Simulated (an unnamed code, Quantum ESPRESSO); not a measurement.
# Screening and band shifts of 2H-CrTe2, 1 layer, part 4 of 6

Wanted: polarisability and gap of 2H-CrTe2, 1 layer against a perpendicular field.

Quantum ESPRESSO 7.5; plane-wave DFT, LDA, GBRV ultrasoft pseudopotentials; geometry and cross-check by the unnamed code with PAW datasets.

So far. Step 5 (Bands along a path: no field): Along this path the valence top lies at K and the conduction bottom at K. Step 6 (Self-consistent run: field 0.1 V/Å): The dipole goes from -0.0000 to 0.0359 e Å, 0.3585 e Å per V/Å.

## Step 7: Electrostatic potential

Contents of f1.pot.in:

```
&inputpp
  prefix = 'f1'
  outdir = './out'
  filplot = 'f1.pot.dat'
  plot_num = 11
/
```

The run is started by

```sh
$ OMP_NUM_THREADS=1 mpirun -n 4 pp.x -in f1.pot.in > f1.pot.out
```

This step gave:

* slope of the potential above: 0.1001 eV/Å
* upper vacuum line continued to the top atoms, over the valence top: 4.950 eV
* slope of the potential below: 0.09992 eV/Å
* lower vacuum line continued to the bottom atoms, over the valence top: 5.226 eV

The slope in the vacuum is 0.100 eV/Å for an applied 0.10 V/Å, as it should be.

## Step 8: SCF with pw.x: field 0.2 V/Å

Contents of f2.in:

```
&control
  prefix = 'f2'
  outdir = './out'
  pseudo_dir = './pseudo'
  calculation = 'scf'
  tprnfor = .true.
  tefield = .true.
  dipfield = .true.
/
&system
  ibrav = 0
  nat = 3
  ntyp = 2
  ecutwfc = 40
  ecutrho = 200
  occupations = 'smearing'
  smearing = 'fd'
  degauss = 0.004
  edir = 3
  emaxpos = 0.97
  eopreg = 0.04
  eamp = 0.00388938
/
&electrons
  conv_thr = 1e-09
  mixing_beta = 0.4
  electron_maxstep = 120
  mixing_mode = 'plain'
  startingpot = 'file'
/
ATOMIC_SPECIES
  Te  127.6000  te_lda_v1.uspp.F.UPF
  Cr  51.9961  cr_lda_v1.5.uspp.F.UPF
CELL_PARAMETERS angstrom
  3.48203831534851 -0.00000000000000 -0.00000000000000
  -1.74101915767426 3.01553363804258 -0.00000000000000
  -0.00000000000000 -0.00000000000000 20.15537699810000
ATOMIC_POSITIONS crystal
  Te  0.333333333333 0.666666666667 0.415283855339
  Cr  0.000000000000 -0.000000000000 0.500000010560
  Te  0.333333333333 0.666666666667 0.584716134101
K_POINTS automatic
  12 12 1 0 0 0
```

The run is started by

```sh
$ cp -r out/f0.save out/f2.save
$ OMP_NUM_THREADS=1 mpirun -n 4 pw.x -nk 4 -in f2.in > f2.out
```

What it wrote:

```text
[banner, memory and clock lines left out]
Program PWSCF v.7.5 starts
[...]
number of electrons       =        26.00
     number of Kohn-Sham states=           17
     kinetic-energy cutoff     =      40.0000  Ry
     charge density cutoff     =     200.0000  Ry
[...]
number of k points=    74  Fermi-Dirac smearing, width (Ry)=  0.0040
[...]
Dense  grid:    68205 G-vectors     FFT dimensions: (  30,  30, 180)
[...]
The initial density is read from file :
[...]
negative rho (up, down):  1.940E-03 0.000E+00
[...]
Starting wfcs are   18 randomized atomic wfcs
[...]
negative rho (up, down):  1.963E-03 0.000E+00
[...]
estimated scf accuracy    <       0.06493472 Ry
[...]
negative rho (up, down):  2.246E-03 0.000E+00
[...]
estimated scf accuracy    <       1.10518373 Ry
[...]
negative rho (up, down):  2.089E-03 0.000E+00
[...]
estimated scf accuracy    <       0.00543339 Ry
[...]
negative rho (up, down):  2.002E-03 0.000E+00
[...]
estimated scf accuracy    <       0.00007794 Ry
[...]
negative rho (up, down):  1.962E-03 0.000E+00
[...]
estimated scf accuracy    <       0.00002603 Ry
[...]
negative rho (up, down):  1.946E-03 0.000E+00
[...]
estimated scf accuracy    <       0.00000196 Ry
[...]
negative rho (up, down):  1.941E-03 0.000E+00
[...]
estimated scf accuracy    <       0.00000075 Ry
[...]
negative rho (up, down):  1.940E-03 0.000E+00
[...]
estimated scf accuracy    <       0.00000008 Ry
[...]
negative rho (up, down):  1.939E-03 0.000E+00
[...]
estimated scf accuracy    <       0.00000003 Ry
[...]
negative rho (up, down):  1.939E-03 0.000E+00
[...]
estimated scf accuracy    <          2.1E-09 Ry
[...]
negative rho (up, down):  1.940E-03 0.000E+00
[...]
Computed dipole along edir(3) :
        Dipole                0.1356 Ry au,          0.3446 Debye
        Dipole field          0.0012 Ry au,
        E field amplitude [Ha a.u.]:  3.8894E-03
        Potential amp.        0.1972 Ry
        Total length         36.5646 bohr
[...]
the Fermi energy is    -0.1437 ev
!    total energy              =    -228.57106588 Ry
     estimated scf accuracy    <          4.6E-10 Ry
     smearing contrib. (-TS)   =      -0.00003471 Ry
     internal energy E=F+TS    =    -228.57103117 Ry
[...]
one-electron contribution =    -981.95240118 Ry
     hartree contribution      =     491.91015802 Ry
     xc contribution           =     -51.03363455 Ry
     ewald contribution        =     312.50573941 Ry
     electric field correction =      -0.00089286 Ry
     convergence has been achieved in  11 iterations
     negative rho (up, down):  1.940E-03 0.000E+00
[...]
Total force =     0.027536     Total SCF correction =     0.000063
[...]
```

This step gave:

* free energy: -3109.8678 eV
* energy at zero smearing: -3109.8675 eV
* Fermi energy: -0.1437 eV
* dipole along the normal: 0.07174 e·Å
* valence top, on the run's zero: -0.4020 eV
* conduction bottom, on the run's zero: 0.1105 eV

The dipole goes from -0.0000 to 0.0717 e Å, 0.3587 e Å per V/Å.

## Step 9: Potential by pp.x

Contents of f2.pot.in:

```
&inputpp
  prefix = 'f2'
  outdir = './out'
  filplot = 'f2.pot.dat'
  plot_num = 11
/
```

The run is started by

```sh
$ OMP_NUM_THREADS=1 mpirun -n 4 pp.x -in f2.pot.in > f2.pot.out
```

Numbers from this step:

| Quantity | Value |
| --- | --- |
| slope of the potential above | 0.2001 eV/Å |
| upper vacuum line continued to the top atoms, over the valence top | 4.815 eV |
| slope of the potential below | 0.1999 eV/Å |
| lower vacuum line continued to the bottom atoms, over the valence top | 5.368 eV |

The slope in the vacuum is 0.200 eV/Å for an applied 0.20 V/Å, as it should be.

## Step 10: Bands along a path: field 0.2 V/Å

Contents of f2.bands.in:

```
&control
  prefix = 'f2.bands'
  outdir = './out'
  pseudo_dir = './pseudo'
  calculation = 'bands'
  tefield = .true.
  dipfield = .true.
/
&system
  ibrav = 0
  nat = 3
  ntyp = 2
  ecutwfc = 40
  ecutrho = 200
  occupations = 'smearing'
  smearing = 'fd'
  degauss = 0.004
  edir = 3
  emaxpos = 0.97
  eopreg = 0.04
  eamp = 0.00388938
  nbnd = 19
/
&electrons
  conv_thr = 1e-07
  mixing_beta = 0.4
  electron_maxstep = 120
  mixing_mode = 'local-TF'
/
ATOMIC_SPECIES
  Te  127.6000  te_lda_v1.uspp.F.UPF
  Cr  51.9961  cr_lda_v1.5.uspp.F.UPF
CELL_PARAMETERS angstrom
  3.48203831534851 -0.00000000000000 -0.00000000000000
  -1.74101915767426 3.01553363804258 -0.00000000000000
  -0.00000000000000 -0.00000000000000 20.15537699810000
ATOMIC_POSITIONS crystal
  Te  0.333333333333 0.666666666667 0.415283855339
  Cr  0.000000000000 -0.000000000000 0.500000010560
  Te  0.333333333333 0.666666666667 0.584716134101
K_POINTS crystal_b
4
  0.0000000000 0.0000000000 0.0000000000 14
  0.5000000000 0.0000000000 0.0000000000 14
  0.3333333333 0.3333333333 0.0000000000 14
  0.0000000000 0.0000000000 0.0000000000 1
```

The run is started by

```sh
$ cp -r out/f2.save out/f2.bands.save
$ cp out/f2.xml out/f2.bands.xml
$ OMP_NUM_THREADS=1 mpirun -n 4 pw.x -nk 4 -in f2.bands.in > f2.bands.out
```

What it wrote:

```text
[banner, memory and clock lines left out]
Program PWSCF v.7.5 starts
[citation notice left out]

[...]
bravais-lattice index     =            0
     lattice parameter (alat)  =       6.5801  a.u.
     unit-cell volume          =    1428.1876 (a.u.)^3
     number of atoms/cell      =            3
     number of atomic types    =            2
     number of electrons       =        26.00
     number of Kohn-Sham states=           19
     kinetic-energy cutoff     =      40.0000  Ry
     charge density cutoff     =     200.0000  Ry
     Exchange-correlation=  SLA  PZ   NOGX NOGC
                           (   1   1   0   0   0   0   0)

[...]
PseudoPot. # 1 for Te read from file:
     ./pseudo/te_lda_v1.uspp.F.UPF
     Pseudo is Ultrasoft + core correction, Zval =  6.0
     Generated by new atomic code, or converted to UPF format
     Using radial grid of  891 points,  5 beta functions with:
                l(1) =   0
                l(2) =   0
                l(3) =   1
                l(4) =   1
                l(5) =   2
     Q(r) pseudized with  6 coefficients,  rinner =    1.800   1.800   1.800
                                                       1.800   1.800

     PseudoPot. # 2 for Cr read from file:
     ./pseudo/cr_lda_v1.5.uspp.F.UPF
     Pseudo is Ultrasoft + core correction, Zval = 14.0
     Generated by new atomic code, or converted to UPF format
     Using radial grid of  857 points,  6 beta functions with:
                l(1) =   0
                l(2) =   0
                l(3) =   1
                l(4) =   1
                l(5) =   2
                l(6) =   2
     Q(r) pseudized with  8 coefficients,  rinner =    0.950   0.950   0.950
                                                       0.950   0.950

     atomic species   valence    mass     pseudopotential
     Te                6.00   127.60000     Te( 1.00)
     Cr               14.00    51.99610     Cr( 1.00)

     No symmetry found

[...]
number of k points=    43  Fermi-Dirac smearing, width (Ry)=  0.0040
[...]
Dense  grid:    68205 G-vectors     FFT dimensions: (  30,  30, 180)

     Smooth grid:    48771 G-vectors     FFT dimensions: (  27,  27, 160)

     The potential is recalculated from file :
     ./out/f2.bands.save/charge-density

     negative rho (up, down):  1.940E-03 0.000E+00

     Adding external electric field

     Computed dipole along edir(3) :
        Dipole                0.1356 Ry au,          0.3446 Debye
        Dipole field          0.0012 Ry au,

        E field amplitude [Ha a.u.]:  3.8894E-03
        Potential amp.        0.1972 Ry
        Total length         36.5646 bohr

     Starting wfcs are   18 randomized atomic wfcs +    1 random wfcs

     Band Structure Calculation
     Davidson diagonalization with overlap

     ethr =  3.85E-10,  avg # of iterations = 39.7

     End of band structure calculation

          k = 0.0000 0.0000 0.0000 (  6161 PWs)   bands (ev):

   -71.1173 -42.8540 -42.8170 -42.8170 -13.4175 -12.3969  -5.4257  -2.1278
    -1.6430  -1.6430  -1.0524  -1.0524  -0.6563   2.6445   2.6445   2.6688
     2.6688   3.4371   4.2406

          k = 0.0357 0.0206 0.0000 (  6149 PWs)   bands (ev):

   -71.1173 -42.8540 -42.8174 -42.8171 -13.3997 -12.3815  -5.4074  -2.1340
    -1.6819  -1.6351  -1.0699  -1.0543  -0.6572   2.5177   2.5491   2.6092
     2.6558   3.4649   4.2679

[...]
```

This step gave:

- valence top, on the run's zero: -0.4018 eV
- conduction bottom, on the run's zero: 0.1107 eV

Band numbers count within the set of bands kept for display. Electronic bands along the path, in eV, zero at the highest filled level of the SCF mesh; v1 is the highest filled band, c1 the lowest empty one:

| point | v4 | v3 | v2 | v1 | c1 | c2 | c3 | c4 |
| --- | --- | --- | --- | --- | --- | --- | --- | --- |
| Γ | -1.24 | -0.65 | -0.65 | -0.25 | 3.05 | 3.05 | 3.07 | 3.07 |
| halfway | -1.28 | -1.15 | -0.90 | -0.49 | 1.04 | 1.57 | 1.71 | 2.96 |
| M | -1.80 | -1.26 | -0.65 | -0.46 | 0.76 | 0.89 | 2.59 | 2.86 |
| halfway | -2.44 | -2.31 | -1.24 | -0.16 | 0.68 | 1.10 | 1.69 | 2.77 |
| K | -3.29 | -2.84 | -1.26 | 0.00 | 0.51 | 1.23 | 1.43 | 2.98 |
| halfway | -1.98 | -1.41 | -0.84 | -0.38 | 0.95 | 1.15 | 1.38 | 2.60 |
| Γ | -1.24 | -0.65 | -0.65 | -0.25 | 3.05 | 3.05 | 3.07 | 3.07 |

Upper empty bands that drop with the field can be states of the vacuum, held by the sawtooth; they depend on the cell's width.

Along this path the valence top lies at K and the conduction bottom at K.

## Step 11: Self-consistent run: field -0.2 V/Å

f3.in, as its differences from the input of step 8:

```diff
@@ -1,3 +1,3 @@
 &control
-  prefix = 'f2'
+  prefix = 'f3'
   outdir = './out'
@@ -21,3 +21,3 @@
   eopreg = 0.04
-  eamp = 0.00388938
+  eamp = -0.00388938
 /
```

The run is started by

```sh
$ cp -r out/f0.save out/f3.save
$ OMP_NUM_THREADS=1 mpirun -n 4 pw.x -nk 4 -in f3.in > f3.out
```

What it wrote:

```text
[banner, memory and clock lines left out]
Program PWSCF v.7.5 starts
[...]
number of electrons       =        26.00
     number of Kohn-Sham states=           17
     kinetic-energy cutoff     =      40.0000  Ry
     charge density cutoff     =     200.0000  Ry
[...]
number of k points=    74  Fermi-Dirac smearing, width (Ry)=  0.0040
[...]
Dense  grid:    68205 G-vectors     FFT dimensions: (  30,  30, 180)
[...]
The initial density is read from file :
[...]
negative rho (up, down):  1.940E-03 0.000E+00
[...]
Starting wfcs are   18 randomized atomic wfcs
[...]
negative rho (up, down):  1.963E-03 0.000E+00
[...]
estimated scf accuracy    <       0.06486695 Ry
[...]
negative rho (up, down):  2.246E-03 0.000E+00
[...]
estimated scf accuracy    <       1.10443261 Ry
[...]
negative rho (up, down):  2.089E-03 0.000E+00
[...]
estimated scf accuracy    <       0.00542054 Ry
[...]
negative rho (up, down):  2.001E-03 0.000E+00
[...]
estimated scf accuracy    <       0.00007752 Ry
[...]
negative rho (up, down):  1.961E-03 0.000E+00
[...]
estimated scf accuracy    <       0.00002640 Ry
[...]
negative rho (up, down):  1.946E-03 0.000E+00
[...]
estimated scf accuracy    <       0.00000200 Ry
[...]
negative rho (up, down):  1.941E-03 0.000E+00
[...]
estimated scf accuracy    <       0.00000076 Ry
[...]
negative rho (up, down):  1.940E-03 0.000E+00
[...]
estimated scf accuracy    <       0.00000008 Ry
[...]
negative rho (up, down):  1.939E-03 0.000E+00
[...]
estimated scf accuracy    <       0.00000003 Ry
[...]
negative rho (up, down):  1.939E-03 0.000E+00
[...]
estimated scf accuracy    <          2.2E-09 Ry
[...]
negative rho (up, down):  1.940E-03 0.000E+00
[...]
Computed dipole along edir(3) :
        Dipole               -0.1356 Ry au,         -0.3446 Debye
        Dipole field         -0.0012 Ry au,
        E field amplitude [Ha a.u.]: -3.8894E-03
        Potential amp.       -0.1972 Ry
        Total length         36.5646 bohr
[...]
the Fermi energy is    -0.1997 ev
!    total energy              =    -228.57106587 Ry
     estimated scf accuracy    <          4.5E-10 Ry
     smearing contrib. (-TS)   =      -0.00003471 Ry
     internal energy E=F+TS    =    -228.57103116 Ry
[...]
one-electron contribution =    -981.95240290 Ry
     hartree contribution      =     491.91016000 Ry
     xc contribution           =     -51.03363482 Ry
     ewald contribution        =     312.50573941 Ry
     electric field correction =      -0.00089284 Ry
     convergence has been achieved in  11 iterations
     negative rho (up, down):  1.940E-03 0.000E+00
[...]
Total force =     0.027536     Total SCF correction =     0.000062
[...]
```

This step gave:

| Quantity | Value |
| --- | --- |
| Fermi energy | -0.1997 eV |
| dipole along the normal | -0.07174 e·Å |
| valence top, on the run's zero | -0.4579 eV |
| conduction bottom, on the run's zero | 0.05458 eV |

The dipole goes from -0.0000 to -0.0717 e Å, 0.3587 e Å per V/Å.

## Step 12: Potential by pp.x

Contents of f3.pot.in:

```
&inputpp
  prefix = 'f3'
  outdir = './out'
  filplot = 'f3.pot.dat'
  plot_num = 11
/
```

The run is started by

```sh
$ OMP_NUM_THREADS=1 mpirun -n 4 pp.x -in f3.pot.in > f3.pot.out
```

Read from the output:

```
slope of the potential above                                          : -0.1999 eV/Å
upper vacuum line continued to the top atoms, over the valence top    : 5.367 eV
slope of the potential below                                          : -0.2000 eV/Å
lower vacuum line continued to the bottom atoms, over the valence top : 4.815 eV
```

The slope in the vacuum is -0.200 eV/Å for an applied -0.20 V/Å, as it should be.

Each curve counts from the valence top of its own run.

The runs together. The potential energy by z:

| z (Å) | potential at 0 V/Å (eV) | potential at 0.1 V/Å (eV) | potential at 0.2 V/Å (eV) | potential at -0.2 V/Å (eV) |
| --- | --- | --- | --- | --- |
| 0 | 5.09 | 4.74 | 4.39 | 5.79 |
| 1 | 5.09 | 4.49 | 3.89 | 6.29 |
| 2 | 5.09 | 4.59 | 4.09 | 6.09 |
| 3 | 5.09 | 4.69 | 4.29 | 5.89 |
| 4 | 5.09 | 4.79 | 4.49 | 5.69 |
| 5 | 5.08 | 4.88 | 4.69 | 5.48 |
| 6 | 4.99 | 4.89 | 4.79 | 5.20 |
| 7 | 3.55 | 3.52 | 3.49 | 3.61 |
| 8 | 15.3 | 15.3 | 15.3 | 15.3 |
| 9 | 4.88 | 4.87 | 4.87 | 4.88 |
| 10 | -10.8 | -10.8 | -10.8 | -10.8 |
| 11 | -0.0166 | -0.0142 | -0.0108 | -0.0227 |
| 12 | 19.8 | 19.8 | 19.8 | 19.8 |
| 13 | 2.75 | 2.78 | 2.80 | 2.70 |
| 14 | 4.94 | 5.03 | 5.13 | 4.76 |
| 15 | 5.08 | 5.26 | 5.45 | 4.71 |
| 16 | 5.09 | 5.37 | 5.66 | 4.52 |
| 17 | 5.09 | 5.47 | 5.86 | 4.33 |
| 18 | 5.09 | 5.57 | 6.06 | 4.13 |
| 19 | 5.09 | 5.67 | 6.26 | 3.93 |
| 20 | 5.09 | 4.99 | 4.90 | 5.28 |

## Step 13: Band structure: field -0.2 V/Å

f3.bands.in, as its differences from the input of step 10:

```diff
@@ -1,3 +1,3 @@
 &control
-  prefix = 'f2.bands'
+  prefix = 'f3.bands'
   outdir = './out'
@@ -20,3 +20,3 @@
   eopreg = 0.04
-  eamp = 0.00388938
+  eamp = -0.00388938
   nbnd = 19
```

The run is started by

```sh
$ cp -r out/f3.save out/f3.bands.save
$ cp out/f3.xml out/f3.bands.xml
$ OMP_NUM_THREADS=1 mpirun -n 4 pw.x -nk 4 -in f3.bands.in > f3.bands.out
```

What it wrote:

```text
[banner, memory and clock lines left out]
Program PWSCF v.7.5 starts
[citation notice left out]

[...]
bravais-lattice index     =            0
     lattice parameter (alat)  =       6.5801  a.u.
     unit-cell volume          =    1428.1876 (a.u.)^3
     number of atoms/cell      =            3
     number of atomic types    =            2
     number of electrons       =        26.00
     number of Kohn-Sham states=           19
     kinetic-energy cutoff     =      40.0000  Ry
     charge density cutoff     =     200.0000  Ry
     Exchange-correlation=  SLA  PZ   NOGX NOGC
                           (   1   1   0   0   0   0   0)

[...]
PseudoPot. # 1 for Te read from file:
     ./pseudo/te_lda_v1.uspp.F.UPF
     Pseudo is Ultrasoft + core correction, Zval =  6.0
     Generated by new atomic code, or converted to UPF format
     Using radial grid of  891 points,  5 beta functions with:
                l(1) =   0
                l(2) =   0
                l(3) =   1
                l(4) =   1
                l(5) =   2
     Q(r) pseudized with  6 coefficients,  rinner =    1.800   1.800   1.800
                                                       1.800   1.800

     PseudoPot. # 2 for Cr read from file:
     ./pseudo/cr_lda_v1.5.uspp.F.UPF
     Pseudo is Ultrasoft + core correction, Zval = 14.0
     Generated by new atomic code, or converted to UPF format
     Using radial grid of  857 points,  6 beta functions with:
                l(1) =   0
                l(2) =   0
                l(3) =   1
                l(4) =   1
                l(5) =   2
                l(6) =   2
     Q(r) pseudized with  8 coefficients,  rinner =    0.950   0.950   0.950
                                                       0.950   0.950

     atomic species   valence    mass     pseudopotential
     Te                6.00   127.60000     Te( 1.00)
     Cr               14.00    51.99610     Cr( 1.00)

     No symmetry found

[...]
number of k points=    43  Fermi-Dirac smearing, width (Ry)=  0.0040
[...]
Dense  grid:    68205 G-vectors     FFT dimensions: (  30,  30, 180)

     Smooth grid:    48771 G-vectors     FFT dimensions: (  27,  27, 160)

     The potential is recalculated from file :
     ./out/f3.bands.save/charge-density

     negative rho (up, down):  1.940E-03 0.000E+00

     Adding external electric field

     Computed dipole along edir(3) :
        Dipole               -0.1356 Ry au,         -0.3446 Debye
        Dipole field         -0.0012 Ry au,

        E field amplitude [Ha a.u.]: -3.8894E-03
        Potential amp.       -0.1972 Ry
        Total length         36.5646 bohr

     Starting wfcs are   18 randomized atomic wfcs +    1 random wfcs

     Band Structure Calculation
     Davidson diagonalization with overlap

     ethr =  3.85E-10,  avg # of iterations = 39.9

     End of band structure calculation

          k = 0.0000 0.0000 0.0000 (  6161 PWs)   bands (ev):

   -71.1732 -42.9099 -42.8729 -42.8729 -13.4734 -12.4528  -5.4816  -2.1837
    -1.6989  -1.6989  -1.1083  -1.1083  -0.7122   2.5886   2.5886   2.6129
     2.6129   3.4040   4.2431

          k = 0.0357 0.0206 0.0000 (  6149 PWs)   bands (ev):

   -71.1731 -42.9098 -42.8733 -42.8730 -13.4556 -12.4374  -5.4633  -2.1899
    -1.7378  -1.6910  -1.1258  -1.1102  -0.7131   2.4618   2.4933   2.5533
     2.5999   3.4323   4.2702

[...]
```

Read from the output:

| Property | Result |
| --- | --- |
| valence top, on the run's zero | -0.4577 eV |
| conduction bottom, on the run's zero | 0.05486 eV |

Band numbers count within the set of bands kept for display. Electronic bands along the path, in eV, zero at the highest filled level of the SCF mesh; v1 is the highest filled band, c1 the lowest empty one:

(Unchanged from step 10.)

Upper empty bands that drop with the field can be states of the vacuum, held by the sawtooth; they depend on the cell's width.

Along this path the valence top lies at K and the conduction bottom at K.

(Part 4 of 6 ends here.)

[Logs are printed without paths, hosts, clocks, repeated set-up lines and the standing remarks that a program may print on its own settings, such as how far it seeks lower states.]

[Hosts, paths, dates, database ids (printed as entryN), source tags and the programs' standing remarks are cut or masked in the printed files.]

[Maps of the electrostatic potential energy from the unnamed code leave out the sawtooth potential of an applied field or a dipole correction, so their vacuum need not be flat; planar profiles and work functions include it.]
